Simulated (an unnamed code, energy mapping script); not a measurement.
# Spin model of GdP in the rock-salt structure from collinear orders (isotropic strain to volume × 0.97)

Aim: the exchange couplings of GdP in the rock-salt structure from the energies of a few collinear orders, and the ordering temperature that they give.

Main program and level: unnamed code; r²SCAN with U = 3.9 eV on Gd f, ortho-atomic projectors; plane waves, U on orthogonalised atomic orbitals unless named otherwise, collinear spin, no spin–orbit coupling.

Most raw output is cut from this account.

### 1. The starting structure

It takes space group Fm-3m (No. 225, cubic). The conventional cell has a = 5.685 Å, b = 5.685 Å, c = 5.685 Å, α = 90.00°, β = 90.00°, γ = 90.00°. Nearest to Gd lie 6 P at 2.84 Å. Nearest to P lie 6 Gd at 2.84 Å. rocksalt prototype, lattice guessed from radii. Farther neighbours are not listed.

Coordinates:

```cif
data_structure
_symmetry_space_group_name_H-M 'Fm-3m'
_symmetry_Int_Tables_number 225
_cell_length_a 5.6846
_cell_length_b 5.6846
_cell_length_c 5.6846
_cell_angle_alpha 90.000
_cell_angle_beta 90.000
_cell_angle_gamma 90.000
_cell_volume 183.70
loop_
_atom_site_label
_atom_site_type_symbol
_atom_site_symmetry_multiplicity
_atom_site_Wyckoff_symbol
_atom_site_fract_x
_atom_site_fract_y
_atom_site_fract_z
_atom_site_occupancy
Gd1 Gd 4 a 0.00000 0.00000 0.00000 1
P1 P 4 b 0.50000 0.00000 0.00000 1
```

This cell was built for the study (rocksalt prototype, lattice guessed from radii), not taken from an experiment; the compound need not form in this structure.

The parent cell was relaxed beforehand in the unnamed code under PBE with U = 6.9 eV on Gd f, ortho-atomic projectors, from parallel moments.

This cell differs from the relaxed one by: isotropic strain to volume × 0.97. Atoms follow the cell and are not relaxed.

The U corrects the self-interaction that lets semilocal functionals spread d and f electrons too far. Its value here is typed, not computed.

### 2. A run to fix the orbital filling

A corrected shell can settle in several orbital fillings. One parallel run, with an occupation width a fifth wider than the orders use, therefore is to supply the occupation matrices. All orders start from them.

Contents of input.yaml:

```yaml
crystal:
  lattice:
    - [0.0, 2.8423134849, 2.8423134849]
    - [2.8423134849, 0.0, 2.8423134849]
    - [2.8423134849, 2.8423134849, 0.0]
  atoms:
    - { symbol: Gd, position: [0.0, 0.0, 0.0], spin: 7.0 }
    - { symbol: P, position: [0.5, 0.5, 0.5] }
magnetization:
  spin_polarized: true
kpoints:
  mp_grid: { grid: [12, 12, 12] }
hamiltonian:
  xc: r2scan
  hubbard:
    sites: [{ species: Gd, l: f, u_eff: 3.9 }]
    projectors: ortho-atomic
scf:
  occupations: { method: fermi_dirac, width: 0.144 }
output:
  eigenvalues: true
```

On the command line:

```bash
$ dft run input.yaml --threads 4 --pin off --max-ram 8192MiB --backend cpu --events-out ev --progress --plain --runs-dir out
```

It took 6.4 s on 4 threads of Arm Neoverse V1, shared host; peak memory 0.61 GiB.

Numbers from this step:

```
final state                       : ferromagnetic
electrons in the corrected shells : 7.027 e
largest moment                    : 7.028 μB
```

### 3. Run 1 (parallel; cell A, 4 atoms)

The parallel order is the zero of energy for this cell and mesh.

Contents of input.yaml:

```yaml
crystal:
  lattice:
    - [0.0, -2.8423134849, -2.8423134849]
    - [-2.8423134849, 0.0, -2.8423134849]
    - [2.8423134849, 2.8423134849, -5.6846269697]
  atoms:
    - { symbol: Gd, position: [0.5, 0.5, 0.5], spin: 7.0 }
    - { symbol: Gd, position: [0.0, 0.0, 0.0], spin: 7.0 }
    - { symbol: P, position: [0.75, 0.75, 0.75] }
    - { symbol: P, position: [0.25, 0.25, 0.25] }
magnetization:
  spin_polarized: true
kpoints:
  mp_grid: { grid: [11, 11, 11] }
hamiltonian:
  xc: r2scan
  hubbard:
    sites:
      - { species: Gd, l: f, u_eff: 3.9 }
      - { site: 0, l: f, u_eff: 3.9, starting_ns: [{ spin: up, occupation_matrix: gd1_major }, { spin: down, occupation_matrix: gd1_minor }] }
      - { site: 1, l: f, u_eff: 3.9, starting_ns: [{ spin: up, occupation_matrix: gd1_major }, { spin: down, occupation_matrix: gd1_minor }] }
    projectors: ortho-atomic
    occupation_matrices:
      gd1_major:
        matrix:
          - [0.998, 0.0, 0.0, 0.0, 0.0, 0.0, 0.0]
          - [0.0, 0.998, 0.0, 0.0, 0.0, 0.0, 0.0]
          - [0.0, 0.0, 0.998, 0.0, 0.0, 0.0, 0.0]
          - [0.0, 0.0, 0.0, 0.999, 0.0, 0.0, 0.0]
          - [0.0, 0.0, 0.0, 0.0, 0.999, 0.0, 0.0]
          - [0.0, 0.0, 0.0, 0.0, 0.0, 0.998, 0.0]
          - [0.0, 0.0, 0.0, 0.0, 0.0, 0.0, 0.998]
      gd1_minor:
        matrix:
          - [0.009, 0.0, 0.0, 0.0, 0.0, 0.0, 0.0]
          - [0.0, 0.005, 0.0, 0.0, 0.0, -0.003, 0.0]
          - [0.0, 0.0, 0.005, 0.0, 0.0, 0.0, 0.003]
          - [0.0, 0.0, 0.0, 0.003, 0.0, 0.0, 0.0]
          - [0.0, 0.0, 0.0, 0.0, 0.001, 0.0, 0.0]
          - [0.0, -0.003, 0.0, 0.0, 0.0, 0.007, 0.0]
          - [0.0, 0.0, 0.003, 0.0, 0.0, 0.0, 0.007]
scf:
  occupations: { method: fermi_dirac, width: 0.12 }
output:
  eigenvalues: true
```

It took 2.3 min on 4 threads; peak memory 2.7 GiB.

Spin moment in the sphere by atom:

```
atom  spin moment in the sphere (μB)
 Gd1                            7.03
 Gd2                            7.03
  P3                           -0.12
  P4                           -0.12
```

The run ends ferromagnetic.

### 4. Run 2 (compensated +−; cell A, 4 atoms)

This order reverses 6 of the 12 neighbours at 4.02 Å, 6 of the 6 neighbours at 5.68 Å and 12 of the 24 neighbours at 6.96 Å, counted for an average magnetic atom.

Edit input.yaml of step 3 so:

```diff
@@ -7,3 +7,3 @@
     - { symbol: Gd, position: [0.5, 0.5, 0.5], spin: 7.0 }
-    - { symbol: Gd, position: [0.0, 0.0, 0.0], spin: 7.0 }
+    - { symbol: Gd, position: [0.0, 0.0, 0.0], spin: -7.0 }
     - { symbol: P, position: [0.75, 0.75, 0.75] }
@@ -20,3 +20,3 @@
       - { site: 0, l: f, u_eff: 3.9, starting_ns: [{ spin: up, occupation_matrix: gd1_major }, { spin: down, occupation_matrix: gd1_minor }] }
-      - { site: 1, l: f, u_eff: 3.9, starting_ns: [{ spin: up, occupation_matrix: gd1_major }, { spin: down, occupation_matrix: gd1_minor }] }
+      - { site: 1, l: f, u_eff: 3.9, starting_ns: [{ spin: up, occupation_matrix: gd1_minor }, { spin: down, occupation_matrix: gd1_major }] }
     projectors: ortho-atomic
```

Wall time 68 s (4 threads); peak memory 2.6 GiB.

Spin moment in the sphere by atom:

```
atom  spin moment in the sphere (μB)
 Gd1                            7.05
 Gd2                           -7.05
  P3                            0.00
  P4                            0.00
```

The run ends antiferromagnetic, 7.52 meV a magnetic atom below the parallel order of its cell (energies taken at zero occupation width, not the printed F).

### 5. Run 3 (parallel; cell B, 4 atoms)

The parallel order again, as the reference for this cell.

This run holds the same structure in another cell (c 6.962 → 5.685 Å, α 73.2 → 90.0°, β 73.2 → 90.0°, γ 60.0 → 90.0°).

Edit input.yaml of step 4 so:

```diff
@@ -3,9 +3,9 @@
     - [0.0, -2.8423134849, -2.8423134849]
-    - [-2.8423134849, 0.0, -2.8423134849]
-    - [2.8423134849, 2.8423134849, -5.6846269697]
+    - [0.0, 2.8423134849, -2.8423134849]
+    - [5.6846269697, 0.0, 0.0]
   atoms:
     - { symbol: Gd, position: [0.5, 0.5, 0.5], spin: 7.0 }
-    - { symbol: Gd, position: [0.0, 0.0, 0.0], spin: -7.0 }
-    - { symbol: P, position: [0.75, 0.75, 0.75] }
-    - { symbol: P, position: [0.25, 0.25, 0.25] }
+    - { symbol: Gd, position: [0.0, 0.0, 0.0], spin: 7.0 }
+    - { symbol: P, position: [0.5, 0.5, 0.0] }
+    - { symbol: P, position: [0.0, 0.0, 0.5] }
 magnetization:
@@ -13,3 +13,3 @@
 kpoints:
-  mp_grid: { grid: [11, 11, 11] }
+  mp_grid: { grid: [10, 10, 7] }
 hamiltonian:
@@ -20,3 +20,3 @@
       - { site: 0, l: f, u_eff: 3.9, starting_ns: [{ spin: up, occupation_matrix: gd1_major }, { spin: down, occupation_matrix: gd1_minor }] }
-      - { site: 1, l: f, u_eff: 3.9, starting_ns: [{ spin: up, occupation_matrix: gd1_minor }, { spin: down, occupation_matrix: gd1_major }] }
+      - { site: 1, l: f, u_eff: 3.9, starting_ns: [{ spin: up, occupation_matrix: gd1_major }, { spin: down, occupation_matrix: gd1_minor }] }
     projectors: ortho-atomic
```

Elapsed: 52 s, on 4 threads; peak memory 1.3 GiB.

The run ends ferromagnetic. For each magnetic atom its energy differs from the parallel run of the first cell by -0.58 meV, an error that one common reference would have brought in.

### 6. Order 4: compensated +−, cell B of 4 atoms

This order reverses 8 of the 12 neighbours at 4.02 Å, 0 of the 6 neighbours at 5.68 Å and 16 of the 24 neighbours at 6.96 Å, counted for an average magnetic atom.

Edit input.yaml of step 5 so:

```diff
@@ -7,3 +7,3 @@
     - { symbol: Gd, position: [0.5, 0.5, 0.5], spin: 7.0 }
-    - { symbol: Gd, position: [0.0, 0.0, 0.0], spin: 7.0 }
+    - { symbol: Gd, position: [0.0, 0.0, 0.0], spin: -7.0 }
     - { symbol: P, position: [0.5, 0.5, 0.0] }
@@ -20,3 +20,3 @@
       - { site: 0, l: f, u_eff: 3.9, starting_ns: [{ spin: up, occupation_matrix: gd1_major }, { spin: down, occupation_matrix: gd1_minor }] }
-      - { site: 1, l: f, u_eff: 3.9, starting_ns: [{ spin: up, occupation_matrix: gd1_major }, { spin: down, occupation_matrix: gd1_minor }] }
+      - { site: 1, l: f, u_eff: 3.9, starting_ns: [{ spin: up, occupation_matrix: gd1_minor }, { spin: down, occupation_matrix: gd1_major }] }
     projectors: ortho-atomic
```

Wall time 48 s (4 threads); peak memory 1.3 GiB; 3.2 min of CPU time.

The run ends antiferromagnetic, 0.03 meV a magnetic atom above the parallel order of its cell (energies taken at zero occupation width, not the printed F).

### 7. Parallel start in cell C (6 atoms)

Edit input.yaml of step 6 so:

```diff
@@ -3,9 +3,11 @@
     - [0.0, -2.8423134849, -2.8423134849]
-    - [0.0, 2.8423134849, -2.8423134849]
-    - [5.6846269697, 0.0, 0.0]
+    - [-5.6846269697, 0.0, 0.0]
+    - [2.8423134849, 5.6846269697, -2.8423134849]
   atoms:
-    - { symbol: Gd, position: [0.5, 0.5, 0.5], spin: 7.0 }
-    - { symbol: Gd, position: [0.0, 0.0, 0.0], spin: -7.0 }
-    - { symbol: P, position: [0.5, 0.5, 0.0] }
-    - { symbol: P, position: [0.0, 0.0, 0.5] }
+    - { symbol: Gd, position: [0.666666667, 0.666666667, 0.333333333], spin: 7.0 }
+    - { symbol: Gd, position: [0.333333333, 0.333333333, 0.666666667], spin: 7.0 }
+    - { symbol: Gd, position: [0.0, 0.0, 0.0], spin: 7.0 }
+    - { symbol: P, position: [0.666666667, 0.166666667, 0.333333333] }
+    - { symbol: P, position: [0.333333333, 0.833333333, 0.666666667] }
+    - { symbol: P, position: [0.0, 0.5, 0.0] }
 magnetization:
@@ -13,3 +15,3 @@
 kpoints:
-  mp_grid: { grid: [10, 10, 7] }
+  mp_grid: { grid: [10, 10, 10] }
 hamiltonian:
@@ -20,3 +22,4 @@
       - { site: 0, l: f, u_eff: 3.9, starting_ns: [{ spin: up, occupation_matrix: gd1_major }, { spin: down, occupation_matrix: gd1_minor }] }
-      - { site: 1, l: f, u_eff: 3.9, starting_ns: [{ spin: up, occupation_matrix: gd1_minor }, { spin: down, occupation_matrix: gd1_major }] }
+      - { site: 1, l: f, u_eff: 3.9, starting_ns: [{ spin: up, occupation_matrix: gd1_major }, { spin: down, occupation_matrix: gd1_minor }] }
+      - { site: 2, l: f, u_eff: 3.9, starting_ns: [{ spin: up, occupation_matrix: gd1_major }, { spin: down, occupation_matrix: gd1_minor }] }
     projectors: ortho-atomic
```

The job ended after 3.7 min (4 threads; peak memory 4.3 GiB).

The run ends ferromagnetic. For each magnetic atom its energy differs from the parallel run of the first cell by 0.11 meV, an error that one common reference would have brought in.

### 8. Uncompensated ++− start in cell C (6 atoms)

This order reverses 6.67 of the 12 neighbours at 4.02 Å, 2.67 of the 6 neighbours at 5.68 Å and 8 of the 24 neighbours at 6.96 Å, counted for an average magnetic atom.

Edit input.yaml of step 7 so:

```diff
@@ -8,3 +8,3 @@
     - { symbol: Gd, position: [0.333333333, 0.333333333, 0.666666667], spin: 7.0 }
-    - { symbol: Gd, position: [0.0, 0.0, 0.0], spin: 7.0 }
+    - { symbol: Gd, position: [0.0, 0.0, 0.0], spin: -7.0 }
     - { symbol: P, position: [0.666666667, 0.166666667, 0.333333333] }
@@ -23,3 +23,3 @@
       - { site: 1, l: f, u_eff: 3.9, starting_ns: [{ spin: up, occupation_matrix: gd1_major }, { spin: down, occupation_matrix: gd1_minor }] }
-      - { site: 2, l: f, u_eff: 3.9, starting_ns: [{ spin: up, occupation_matrix: gd1_major }, { spin: down, occupation_matrix: gd1_minor }] }
+      - { site: 2, l: f, u_eff: 3.9, starting_ns: [{ spin: up, occupation_matrix: gd1_minor }, { spin: down, occupation_matrix: gd1_major }] }
     projectors: ortho-atomic
```

The job ended after 3.6 min (4 threads; peak memory 4.4 GiB).

The run ends ferrimagnetic, 2.66 meV a magnetic atom below the parallel order of its cell (energies taken at zero occupation width, not the printed F).

### 9. Parallel start in cell D (6 atoms)

A new cell needs its own zero of energy.

This run holds the same structure in another cell (b 5.685 → 4.020 Å, c 6.962 → 8.988 Å, α 114.1 → 102.9°, β 106.8 → 102.9°).

Edit input.yaml of step 8 so:

```diff
@@ -2,12 +2,12 @@
   lattice:
-    - [0.0, -2.8423134849, -2.8423134849]
-    - [-5.6846269697, 0.0, 0.0]
-    - [2.8423134849, 5.6846269697, -2.8423134849]
+    - [0.0, 2.8423134849, 2.8423134849]
+    - [0.0, 2.8423134849, -2.8423134849]
+    - [-8.5269404546, -2.8423134849, 0.0]
   atoms:
+    - { symbol: Gd, position: [0.0, 0.0, 0.0], spin: 7.0 }
+    - { symbol: Gd, position: [0.333333333, 0.333333333, 0.666666667], spin: 7.0 }
     - { symbol: Gd, position: [0.666666667, 0.666666667, 0.333333333], spin: 7.0 }
-    - { symbol: Gd, position: [0.333333333, 0.333333333, 0.666666667], spin: 7.0 }
-    - { symbol: Gd, position: [0.0, 0.0, 0.0], spin: -7.0 }
-    - { symbol: P, position: [0.666666667, 0.166666667, 0.333333333] }
-    - { symbol: P, position: [0.333333333, 0.833333333, 0.666666667] }
-    - { symbol: P, position: [0.0, 0.5, 0.0] }
+    - { symbol: P, position: [0.833333333, 0.833333333, 0.666666667] }
+    - { symbol: P, position: [0.166666667, 0.166666667, 0.333333333] }
+    - { symbol: P, position: [0.5, 0.5, 0.0] }
 magnetization:
@@ -23,3 +23,3 @@
       - { site: 1, l: f, u_eff: 3.9, starting_ns: [{ spin: up, occupation_matrix: gd1_major }, { spin: down, occupation_matrix: gd1_minor }] }
-      - { site: 2, l: f, u_eff: 3.9, starting_ns: [{ spin: up, occupation_matrix: gd1_minor }, { spin: down, occupation_matrix: gd1_major }] }
+      - { site: 2, l: f, u_eff: 3.9, starting_ns: [{ spin: up, occupation_matrix: gd1_major }, { spin: down, occupation_matrix: gd1_minor }] }
     projectors: ortho-atomic
```

Wall time 2.6 min (4 threads); peak memory 2.9 GiB.

The run ends ferromagnetic. For each magnetic atom its energy differs from the parallel run of the first cell by 0.18 meV, an error that one common reference would have brought in.

(Continued in part 2 of 2.)

[Logs and program files are shortened in this print: banners, set-up blocks, solver, clock and traceback lines can be left out without a mark of their own.]

[Logs are printed without paths, hosts, clocks, repeated set-up lines and the standing remarks that a program may print on its own settings, such as how far it seeks lower states.]

[Hosts, paths, dates, database ids (printed as entryN), source tags and the programs' standing remarks are cut or masked in the printed files.]

[Where a cell is said to come from a database of computed structures, the database is the Materials Project.]
